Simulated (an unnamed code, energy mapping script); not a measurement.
# VS in a distorted zinc-blende structure: energy mapping under PBE+U (1.06 eV)

Wanted: the magnetic order of VS in a distorted zinc-blende structure, its couplings and an estimate of its ordering temperature, by PBE+U (1.06 eV).

Main program and level: unnamed code; PBE with U = 1.06 eV on V d, ortho-atomic projectors; plane waves, U on orthogonalised atomic orbitals unless named otherwise, collinear spin, no spin–orbit coupling.

## (1) The structure

The structure is tetragonal, space group I-4m2 (No. 119). The conventional cell has a = 3.733 Å, b = 3.733 Å, c = 6.063 Å, α = 90.00°, β = 90.00°, γ = 90.00°. Nearest to V lie 4 S at 2.40 Å. S has 4 V at 2.40 Å nearest. zincblende prototype, lattice guessed from radii. Farther neighbours and most contacts between anions are not listed. That group holds within 0.01 Å; judged at 0.001 Å it is F222 (No. 22).

Structure file:

```cif
data_structure
_symmetry_space_group_name_H-M 'I-4m2'
_symmetry_Int_Tables_number 119
_cell_length_a 3.7332
_cell_length_b 3.7332
_cell_length_c 6.0628
_cell_angle_alpha 90.000
_cell_angle_beta 90.000
_cell_angle_gamma 90.000
_cell_volume 84.50
loop_
_atom_site_label
_atom_site_type_symbol
_atom_site_symmetry_multiplicity
_atom_site_Wyckoff_symbol
_atom_site_fract_x
_atom_site_fract_y
_atom_site_fract_z
_atom_site_occupancy
V1 V 2 a 0.00000 0.00000 0.00000 1
S1 S 2 d 0.50000 0.00000 0.25000 1
```

This cell was built for the study (zincblende prototype, lattice guessed from radii), not taken from an experiment; the compound need not form in this structure.

The cell was relaxed beforehand in the unnamed code under PBEsol with U = 3.2 eV on V d, ortho-atomic projectors, from parallel moments.

A Hubbard U penalises fractional filling of the shell. It raises the cost of virtual hops to the neighbours, so couplings that rest on such hops usually weaken.

## (2) Probe run

One run in the crystal's own cell, under PBE with U = 2.56 eV on V d, ortho-atomic projectors, shows which elements keep a moment. Transition or f elements with 0.3 μB or more enter the spin model; moments induced on other atoms do not.

Input file input.yaml:

```yaml
crystal:
  lattice:
    - [0.0, 2.640361663, 3.031390373]
    - [2.639190453, 0.0, 3.031390373]
    - [2.639190453, 2.640361663, 0.0]
  atoms:
    - { symbol: V, position: [0.0, 0.0, 0.0], spin: 2.0 }
    - { symbol: S, position: [0.25, 0.25, 0.25] }
magnetization:
  spin_polarized: true
kpoints:
  mp_grid: { grid: [8, 8, 8] }
hamiltonian:
  xc: pbe
  hubbard:
    sites: [{ species: V, l: d, u_eff: 2.56 }]
    projectors: ortho-atomic
scf:
  occupations: { method: fermi_dirac, width: 0.05 }
output:
  eigenvalues: true
```

Launch:

```bash
$ dft run input.yaml --threads 4 --pin off --max-ram 8192MiB --backend cpu --events-out ev --progress --plain --runs-dir out
```

Numbers of over 12 decimals in the logs are rounded to 6 here.

Log:

```text
Engine: dft, aarch64-unknown-linux-gnu
Pseudopotentials: kind: paw
Pseudopotential: V, paw, valence charge 13, recommended cutoff 420 eV (normal), V.paw
Pseudopotential: S, paw, valence charge 6, recommended cutoff 420 eV (normal), S.paw
Functional definition: PBE
  parameter kappa = 0.804
  parameter beta = 0.066725
  exchange = pbe_x(kappa = kappa, mu = beta*pi^2/3)
  correlation = pbe_c(beta = beta)
Crystal: 2 atoms, lattice volume = 42.248 Å³
Basis set: ecut = 420 eV, 815 PW (Γ)
Bands: 15, of which v1, the nominal top of the filled ones, is band 10 counted from 1 (9 counted from 0)
Symmetry: 4 space group operations
Space group: F222 (ITA 22), of the structure as read, at distance tolerance 3.5e-5 Å
Magnetic group: BNS 22.45 (UNI 143), of the structure as read, at distance tolerance 3.5e-5 Å
k-points: 95 of 512 (time reversal used)
Non-local potential: V, projectors of the file, l = 0: 3, l = 1: 2, l = 2: 3, l = 3: 1
Non-local potential: S, projectors of the file, l = 0: 2, l = 1: 2, l = 2: 2
PAW form: soft (Blöchl's): semilocal exchange-correlation on the pseudo side does not see the compensation charge
PAW one-centre angular grid: V, 590 points (default); XC on 64 Gauss nodes
PAW one-centre angular grid: S, 110 points (default); XC on 64 Gauss nodes
Initial density: superposition of atomic densities (chi_scale 0.1, normalization cell, long waves kept (reshape's long-wave potential 0.00 eV rms))
Starting moments: Σ|m| = 2 μB on 1 of 2 sites
Initial wavefunctions: pseudopotential atomic-orbital guess
Functional: x = pbe(κ = 0.804, μ = 0.219515), c = pbe(β = 0.066725)
SCF iter   1: F=—  HF=-3813.703721 eV  |F-HF|=—  |Δ(HF+E_count)|=         —  Δρ=8.14e-2 (↑8.14e-2 ↓2.20e-2)  dr2=3.53e0  dr2_m=7.33e-1  M=3.000 μB ∫|m|=3.282 μB  β_m=1.00  ethr=3.10e-3  ⟨swp⟩=4.9  Hψ=14279  notcnv=0
preconditioner: auto → Kerker (q_TF=auto, 2.388 Å⁻¹)  [metal: Δε(μ)=0.041 eV  Ē_g=7.901 eV  σ=0.050 eV  W_gap=0.20  n_scr=14 (ndim 8)  ℏωp=18.9 eV  f_vac=0.000  D(μ)=1.22/eV (n_scr^D=10)]
spin=Collinear: Kerker preconditioning applied to the charge; magnetization (m = ρ↑ − ρ↓) channel mixes plain (no charge-response kernel on spin).
SCF iter   2: F=—  HF=-3813.580542 eV  |F-HF|=—  |Δ(HF+E_count)|=   1.23e-1  Δρ=2.02e-2 (↑2.02e-2 ↓1.78e-2)  dr2=7.57e-1  dr2_m=1.34e-2  M=3.000 μB ∫|m|=3.356 μB  β_m=1.00  ethr=3.10e-3  ⟨swp⟩=2.3  Hψ=6775  notcnv=0  defer=131
SCF iter   3: F=—  HF=-3813.704517 eV  |F-HF|=—  |Δ(HF+E_count)|=   1.24e-1  Δρ=1.35e-2 (↑1.35e-2 ↓8.89e-3)  dr2=1.94e-1  dr2_m=1.05e-2  M=3.000 μB ∫|m|=3.331 μB  β_m=0.30  ethr=3.10e-3  ⟨swp⟩=2.0  Hψ=3887  notcnv=0  defer=131
[...]
SCF iter  16: F=—  HF=-3813.957044 eV  |F-HF|=—  |Δ(HF+E_count)|=   9.10e-6  Δρ=4.74e-5 (↑4.74e-5 ↓1.40e-5)  dr2=1.11e-6  dr2_m=2.01e-7  M=3.000 μB ∫|m|=3.257 μB  β_m=0.97  ethr=2.71e-8  ⟨swp⟩=2.5  Hψ=4450  notcnv=0  defer=128
SCF iter  17: F=-3813.957045 eV  HF=-3813.957045 eV  |F-HF|=4.01e-8  |Δ(HF+E_count)|=   1.36e-6  Δρ=7.46e-6 (↑7.46e-6 ↓3.43e-6)  dr2=4.48e-8  dr2_m=4.34e-9  M=3.000 μB ∫|m|=3.257 μB  ethr=5.26e-10  ⟨swp⟩=3.9  Hψ=9981  notcnv=0
SCF 1 converged in 17 iterations: F = -3813.957045 eV  dr2 = 4.48e-8
[...]
Symmetry: 2 space group operations
k-points: 150 of 512 (time reversal used)
[...]
Starting moments: Σ|m| = 2 μB on 1 of 2 sites; this step starts from the density that it was given
[...]
spin=Collinear: Kerker preconditioning applied to the charge; magnetization (m = ρ↑ − ρ↓) channel mixes plain (no charge-response kernel on spin).
[...]
SCF 2 converged in 4 iterations: F = -3813.957045 eV  dr2 = 6.53e-9
an SCF along what the orbitals of the run's state read of its open shells (or to have them read: on a GPU, or by another smearing), with 2 of the crystal's symmetry operations given up (150 k-points in place of 95), reached no lower state that the run goes on to. This is no proof of a minimum
SCF converged after 17 iterations
Magnetization: 3.0000 μB (11.0000 up, 8.0000 down)
Absolute magnetization: 3.2575 μB (∫|ρ↑−ρ↓|, with the PAW one-centre terms)
Spin contamination: 0.0530 ħ² per cell (⟨S²⟩ above its minimum at these occupations)
Per-site moments (μB) at R_I (Å): [(2.408775, 0.991849), (-0.103554, 0.991849)]
Free energy (F): -3813.957045 eV
Harris-Foulkes:  -3813.957045 eV  (|F-HF|=4.01e-8)
Internal energy: -3813.953416 eV  (E = F + TS)
E sigma→0 (E₀):  -3813.955231 eV
Entropy (-TS):   -0.003630 eV (-1.815 meV/atom)
Fermi energy:    8.614974 eV
--- Per-component energies (eV) ---
  E_band       = -252.602334
  E_kinetic    = 442.012819
  E_local      = -1603.767626  (includes V_loc(G=0)·N_el)
  E_nonlocal   = -11.341147
  E_hartree    = 690.776190
  E_xc         = -226.085407
  E_vxc        = -250.748019  (∫ρ·V_xc dr)
  E_hubbard    = 1.303531  (on-site DFT+U / exact-exchange correction)
  E_vhub       = -2.163502  (the Hubbard potential's part of the band-sum identity)
  E_paw        = -1716.966840  (= ΣΔE_a)
  E_vpaw       = -208.145758  (= ΣTr[D̂ρ^β])
  E_aug_tail   = 0.000273  (compensation charges beyond the density's cutoff)
  E_ewald      = -1389.885207
  E_smearing   = -0.003630  (= −TS)
  E_closure    = -0.000000  (closes the sum)
  Σ components = -3813.957045   (vs F -3813.957045, Δ=0.00e0)
--- Band table (eV; the first three rows and the last of 190) ---
  k-point 0 ↑: bands = [... 6 lower, 4.4081, 4.4085, 5.8070, 6.6440, 9.5784, 9.9550, 11.2392, 11.2397, ... 1 higher]
  k-point 1 ↑: bands = [... 6 lower, 4.1606, 4.4528, 5.8499, 6.6214, 9.5218, 10.1933, 11.0217, 11.0611, ... 1 higher]
  k-point 2 ↑: bands = [... 6 lower, 3.8843, 4.5386, 6.0322, 6.6321, 8.7966, 10.2587, 10.6245, 11.4006, ... 1 higher]
  k-point 94 ↓: bands = [... 6 lower, 5.2111, 5.2113, 9.2051, 10.6556, 11.0090, 11.0092, 12.2197, 14.7235, ... 1 higher]
Occupation matrices written to <dir>
```

Run time: 15 s. Hardware: 4 threads of Arm Neoverse V1, shared host; peak memory 0.77 GiB; 56 s of CPU time.

In the SCF lines HF is the Harris–Foulkes energy and dr2 the Hartree energy of the density residual, in eV; the loop may stop once dr2 is under the threshold and the program's other checks hold. Hψ counts applications of the Hamiltonian.

Spin moment in the sphere by atom:

```tsv
atom	spin moment in the sphere (μB)
V1	2.41
S2	-0.10
```

The run ends ferromagnetic; V carries the moments.

## (3) Seed run in the crystal's own cell

A corrected shell can settle in several orbital fillings. One parallel run, with an occupation width a fifth wider than the orders use, therefore is to supply the occupation matrices. All orders start from them.

input.yaml, the sections that differ from step 2:

```yaml
kpoints:
  mp_grid: { grid: [10, 10, 10] }
hamiltonian:
  xc: pbe
  hubbard:
    sites: [{ species: V, l: d, u_eff: 1.06 }]
    projectors: ortho-atomic
scf:
  occupations: { method: fermi_dirac, width: 0.06 }
# crystal, magnetization, output: as in step 2
```

Log:

```text
[...]
Crystal: 2 atoms, lattice volume = 42.248 Å³
Basis set: ecut = 420 eV, 815 PW (Γ)
Bands: 15, of which v1, the nominal top of the filled ones, is band 10 counted from 1 (9 counted from 0)
Symmetry: 4 space group operations
[...]
k-points: 171 of 1000 (time reversal used)
[...]
Starting moments: Σ|m| = 2 μB on 1 of 2 sites
[...]
SCF iter   1: F=—  HF=-3815.003651 eV  |F-HF|=—  |Δ(HF+E_count)|=         —  Δρ=8.00e-2 (↑8.00e-2 ↓2.22e-2)  dr2=4.05e0  dr2_m=6.07e-1  M=2.965 μB ∫|m|=3.154 μB  β_m=1.00  ethr=3.10e-3  ⟨swp⟩=4.9  Hψ=25647  notcnv=0
[...]
SCF iter  10: F=—  HF=-3814.817153 eV  |F-HF|=—  |Δ(HF+E_count)|=   1.31e-3  Δρ=3.63e-4 (↑3.63e-4 ↓6.92e-5)  dr2=2.10e-5  dr2_m=9.79e-6  M=2.992 μB ∫|m|=3.230 μB  β_m=0.30  ethr=2.79e-7  ⟨swp⟩=2.1  Hψ=7759  notcnv=0  defer=47
[...]
spin-set hold released at iteration 10 (settled: charge residual and site-moment steps within their bounds): the magnetisation degrees of freedom join the quasi-Newton model from the next iteration; the mixer history was flushed
SCF iter  11: F=—  HF=-3814.817950 eV  |F-HF|=—  |Δ(HF+E_count)|=   7.97e-4  Δρ=4.46e-4 (↑4.46e-4 ↓5.07e-5)  dr2=2.62e-5  dr2_m=1.70e-5  M=2.992 μB ∫|m|=3.229 μB  β_m=0.65  ethr=1.10e-7  ⟨swp⟩=1.7  Hψ=6173  notcnv=0  defer=47
[...]
SCF iter  16: F=-3814.819129 eV  HF=-3814.819129 eV  |F-HF|=2.52e-9  |Δ(HF+E_count)|=   7.34e-8  Δρ=4.21e-6 (↑4.21e-6 ↓1.50e-6)  dr2=9.93e-9  dr2_m=2.06e-9  M=2.990 μB ∫|m|=3.224 μB  ethr=5.26e-10  ⟨swp⟩=2.9  Hψ=11129  notcnv=0
SCF 1 converged in 16 iterations: F = -3814.819129 eV  dr2 = 9.93e-9
[...]
SCF converged after 16 iterations
Magnetization: 2.9905 μB (10.9952 up, 8.0048 down)
Absolute magnetization: 3.2239 μB (∫|ρ↑−ρ↓|, with the PAW one-centre terms)
[...]
Per-site moments (μB) at R_I (Å): [(2.356051, 0.991849), (-0.093125, 0.991849)]
Free energy (F): -3814.819129 eV
[...]
Internal energy: -3814.802096 eV  (E = F + TS)
E sigma→0 (E₀):  -3814.810613 eV
Entropy (-TS):   -0.017033 eV (-8.517 meV/atom)
Fermi energy:    8.654721 eV
[...]
--- Band table (eV; the first three rows and the last of 342) ---
  k-point 0 ↑: bands = [... 6 lower, 4.1982, 4.1988, 6.6467, 7.2585, 9.5404, 10.2855, 10.9484, 10.9491, ... 1 higher]
  k-point 1 ↑: bands = [... 6 lower, 4.0765, 4.2359, 6.6644, 7.2299, 9.6902, 10.2321, 10.8376, 10.8437, ... 1 higher]
  k-point 2 ↑: bands = [... 6 lower, 3.9807, 4.3307, 6.7424, 7.1803, 9.3191, 10.3433, 10.5446, 11.0012, ... 1 higher]
  k-point 170 ↓: bands = [... 6 lower, 5.1298, 5.1300, 8.6532, 10.1144, 10.5730, 10.5731, 11.3608, 14.3579, ... 1 higher]
Occupation matrices written to <dir>
```

Wall time 9.4 s (4 threads); peak memory 0.54 GiB.

Numbers from this step:

| Property | Result |
| --- | --- |
| final state | ferromagnetic |
| electrons in the corrected shells | 3.786 e |
| largest moment | 2.356 μB |

## (4) Run 1 (parallel; cell A, 4 atoms)

Each cell gets its own parallel run on the same mesh, so that most of the mesh error cancels in the differences.

Input file input.yaml:

```yaml
crystal:
  lattice:
    - [-2.639190453, 2.640361663, 0.0]
    - [-2.639190453, 0.0, -3.031390373]
    - [-5.278380906, -2.640361663, 3.031390373]
  atoms:
    - { symbol: V, position: [0.0, 0.0, 0.0], spin: 2.0 }
    - { symbol: V, position: [0.5, 0.5, 0.5], spin: 2.0 }
    - { symbol: S, position: [0.375, 0.375, 0.875] }
    - { symbol: S, position: [0.875, 0.875, 0.375] }
magnetization:
  spin_polarized: true
kpoints:
  mp_grid: { grid: [10, 9, 5] }
hamiltonian:
  xc: pbe
  hubbard:
    sites:
      - { species: V, l: d, u_eff: 1.06 }
      - { site: 0, l: d, u_eff: 1.06, starting_ns: [{ spin: up, occupation_matrix: v1_major }, { spin: down, occupation_matrix: v1_minor }] }
      - { site: 1, l: d, u_eff: 1.06, starting_ns: [{ spin: up, occupation_matrix: v1_major }, { spin: down, occupation_matrix: v1_minor }] }
    projectors: ortho-atomic
    occupation_matrices:
      v1_major:
        matrix:
          - [0.896, 0.0, 0.0, 0.0, 0.0]
          - [0.0, 0.476, 0.0, 0.0, 0.0]
          - [0.0, 0.0, 0.475, 0.0, 0.0]
          - [0.0, 0.0, 0.0, 0.915, 0.0]
          - [0.0, 0.0, 0.0, 0.0, 0.632]
      v1_minor:
        matrix:
          - [0.043, 0.0, 0.0, 0.0, 0.0]
          - [0.0, 0.113, 0.0, 0.0, 0.0]
          - [0.0, 0.0, 0.113, 0.0, 0.0]
          - [0.0, 0.0, 0.0, 0.037, 0.0]
          - [0.0, 0.0, 0.0, 0.0, 0.085]
scf:
  occupations: { method: fermi_dirac, width: 0.05 }
output:
  eigenvalues: true
  write_density: true
  write_potential: true
  elf: true
  volumetric_format: npy
```

Log:

```text
[...]
Crystal: 4 atoms, lattice volume = 84.496 Å³
Basis set: ecut = 420 eV, 1649 PW (Γ)
Bands: 26, of which v1, the nominal top of the filled ones, is band 19 counted from 1 (18 counted from 0)
Symmetry: 2 space group operations
[...]
k-points: 226 of 450 (time reversal used)
[...]
Starting moments: Σ|m| = 4 μB on 2 of 4 sites
[...]
SCF iter   1: F=—  HF=-7630.348042 eV  |F-HF|=—  |Δ(HF+E_count)|=         —  Δρ=8.36e-2 (↑8.36e-2 ↓2.22e-2)  dr2=8.53e0  dr2_m=1.36e0  M=5.982 μB ∫|m|=6.392 μB  β_m=1.00  ethr=3.10e-3  ⟨swp⟩=5.4  Hψ=45749  notcnv=0
[...]
SCF iter  14: F=-7629.632431 eV  HF=-7629.632431 eV  |F-HF|=7.78e-10  |Δ(HF+E_count)|=   3.93e-8  Δρ=1.47e-6 (↑1.47e-6 ↓9.32e-7)  dr2=3.25e-9  dr2_m=2.35e-10  M=5.987 μB ∫|m|=6.453 μB  ethr=2.63e-10  ⟨swp⟩=2.7  Hψ=27960  notcnv=0
SCF 1 converged in 14 iterations: F = -7629.632431 eV  dr2 = 3.25e-9
[...]
SCF converged after 14 iterations
Magnetization: 5.9866 μB (21.9933 up, 16.0067 down)
Absolute magnetization: 6.4540 μB (∫|ρ↑−ρ↓|, with the PAW one-centre terms)
[...]
Per-site moments (μB) at R_I (Å): [(2.357906, 0.991849), (2.357906, 0.991849), (-0.093287, 0.991849), (-0.093287, 0.991849)]
Free energy (F): -7629.632431 eV
[...]
Internal energy: -7629.607937 eV  (E = F + TS)
E sigma→0 (E₀):  -7629.620184 eV
Entropy (-TS):   -0.024494 eV (-6.124 meV/atom)
Fermi energy:    8.661482 eV
[...]
--- Specified on-site occupations, and those of the state reported ---
  electrons in the specified blocks: 7.5700 specified, 7.5712 found
  site 0 (l=d) ↑: largest change of an orbital's occupation 0.0048; electrons 3.3940 specified, 3.3963 found; spectral distance 0.0048
[...]
site 0 (l=d) ↓: largest change of an orbital's occupation 0.0010; electrons 0.3910 specified, 0.3893 found; spectral distance 0.0011
[...]
--- Band table (eV; the first three rows and the last of 452) ---
  k-point 0 ↑: bands = [... 15 lower, 4.5399, 6.6458, 7.2182, 7.2626, 7.3064, 8.0206, 9.3072, 9.5399, ... 3 higher]
  k-point 1 ↑: bands = [... 15 lower, 4.5145, 6.6636, 7.1252, 7.2341, 7.2558, 8.1679, 9.5258, 9.6894, ... 3 higher]
  k-point 2 ↑: bands = [... 15 lower, 4.4391, 6.7418, 6.9130, 7.1846, 7.1853, 8.6564, 9.3175, 9.9739, ... 3 higher]
  k-point 225 ↓: bands = [... 15 lower, 4.8881, 8.9255, 9.8379, 10.2784, 10.5674, 10.7705, 10.8087, 11.1571, ... 3 higher]
Occupation matrices written to <dir>
```

Wall time 43 s (4 threads); peak memory 1.1 GiB; 2.7 min of CPU time.

Spin moment in the sphere by atom:

```tsv
atom	spin moment in the sphere (μB)
V1	2.36
V2	2.36
S3	-0.09
S4	-0.09
```

The run ends ferromagnetic.

Spin density in the ac plane at fractional y = 0.000, with atoms of V within 0.2 Å of it.

Values in e/Å³, 24 rows by 14 columns, each cell a mean:
```
 2.4  1.9  1.0  0.3  0.1  0.1  0.0  0.0  0.0  0.0  0.1  0.3  0.8  1.6
 1.0  1.0  0.7  0.3  0.1  0.1  0.0  0.0  0.0  0.0  0.1  0.2  0.4  0.8
 0.3  0.3  0.3  0.2  0.1  0.0  0.0  0.0  0.0  0.0  0.0  0.1  0.2  0.2
 0.1  0.1  0.1  0.1  0.1  0.0  0.0  0.0  0.0  0.0  0.0  0.0  0.1  0.1
 0.1  0.1  0.1  0.0  0.0  0.0  0.0  0.0  0.0  0.0  0.0  0.0  0.0  0.0
 0.0  0.0  0.0  0.0  0.0  0.0  0.0  0.0  0.0  0.0  0.0  0.0  0.0  0.0
 0.0  0.0  0.0  0.0  0.0  0.0  0.0  0.0  0.0  0.0  0.0  0.0  0.0  0.0
 0.0  0.0  0.0  0.0  0.0  0.0  0.0  0.0  0.0  0.0  0.0  0.0  0.0  0.0
 0.0  0.0  0.0  0.0  0.0  0.0  0.0  0.0  0.0  0.0  0.0  0.0  0.0  0.0
 0.0  0.0  0.0  0.0  0.0  0.0  0.0  0.0  0.0  0.0  0.0  0.0  0.0  0.0
 0.0  0.0  0.0  0.0  0.0  0.0  0.0  0.0  0.0  0.0  0.0  0.0  0.0  0.0
 0.0  0.0  0.0  0.0  0.0  0.0  0.0  0.0  0.0  0.0  0.0  0.0  0.0  0.0
 0.0  0.0  0.0  0.0  0.0  0.0  0.0  0.0  0.0  0.0  0.0  0.0  0.0  0.0
 0.0  0.0  0.0  0.0  0.0  0.0  0.0  0.0  0.0  0.0  0.0  0.0  0.0  0.0
 0.0  0.0  0.0  0.0  0.0  0.0  0.0  0.0  0.0  0.0  0.0  0.0  0.0  0.0
 0.0  0.0  0.0  0.0  0.0  0.0  0.0  0.0  0.0  0.0 -0.1  0.0  0.0 -0.1
 0.0  0.0  0.0  0.0  0.0  0.0  0.0  0.0  0.0  0.0  0.0  0.0  0.0  0.0
 0.0  0.0  0.0  0.0  0.0  0.0  0.0  0.0  0.0  0.0  0.0  0.0  0.0  0.0
 0.0  0.0  0.0  0.0  0.0  0.0  0.0  0.0  0.0  0.0  0.0  0.0  0.0  0.0
 0.1  0.1  0.0  0.0  0.0  0.0  0.0  0.0  0.0  0.0  0.1  0.1  0.1  0.1
 0.2  0.2  0.1  0.1  0.0  0.0  0.0  0.0  0.0  0.1  0.1  0.2  0.2  0.2
 0.7  0.5  0.2  0.1  0.1  0.0  0.0  0.0  0.0  0.1  0.1  0.3  0.6  0.7
 1.9  1.3  0.6  0.2  0.1  0.0  0.0  0.0  0.0  0.1  0.2  0.5  1.1  1.8
 3.0  2.0  0.9  0.3  0.1  0.0  0.0  0.0  0.0  0.1  0.1  0.5  1.2  2.4
```
Columns run along a (3.7 Å), rows up along c (6.6 Å). Atoms in or near the plane, at fractional coordinates: V at (0.00, 0.00).

ELF in the ac plane at fractional y = 0.000, with atoms of V within 0.2 Å of it. It is the smooth field of the valence electrons, not physical close to the nuclei.

Ten even steps from '_' (0.04) to '@' (0.86), each cell a mean:
```
%%%%##==..::==++==--..--##%%
%%%%##--..::++**++==::::==##
====--::..::++++**++--::..--
________..::==++++++==::..__
________....----====--::..__
__________......::::......__
____________________________
____________________________
____________________________
....______....::--------::::
--::..____..--++**######**++
**--..____::==##%%@@@@@@@@%%
%%**--____::++%%@@@@@@@@@@@@
@@##==..__..++%%@@@@@@%%@@@@
@@%%++..__..==##@@@@%%**##%%
@@%%**::____::**%%@@%%####%%
@@%%**::____..==##%%@@@@@@@@
@@%%++::______::++##@@@@@@@@
##**==::________::++**##%%%%
::::::..________..::::::::::
::......__________......::::
**++--..__............==****
%%%%**::....::::......**%%%%
##%%##--..::--==--....++%%%%
```
Columns run along a (3.7 Å), rows up along c (6.6 Å). Atoms in or near the plane, at fractional coordinates: V at (0.00, 0.00).

(Continued in part 2 of 3.)

[Logs and program files are shortened in this print: banners, set-up blocks, solver, clock and traceback lines can be left out without a mark of their own.]

[Logs are printed without paths, hosts, clocks, repeated set-up lines and the standing remarks that a program may print on its own settings, such as how far it seeks lower states.]

[Hosts, paths, dates, database ids (printed as entryN), source tags and the programs' standing remarks are cut or masked in the printed files.]

[Where a cell is said to come from a database of computed structures, the database is the Materials Project.]
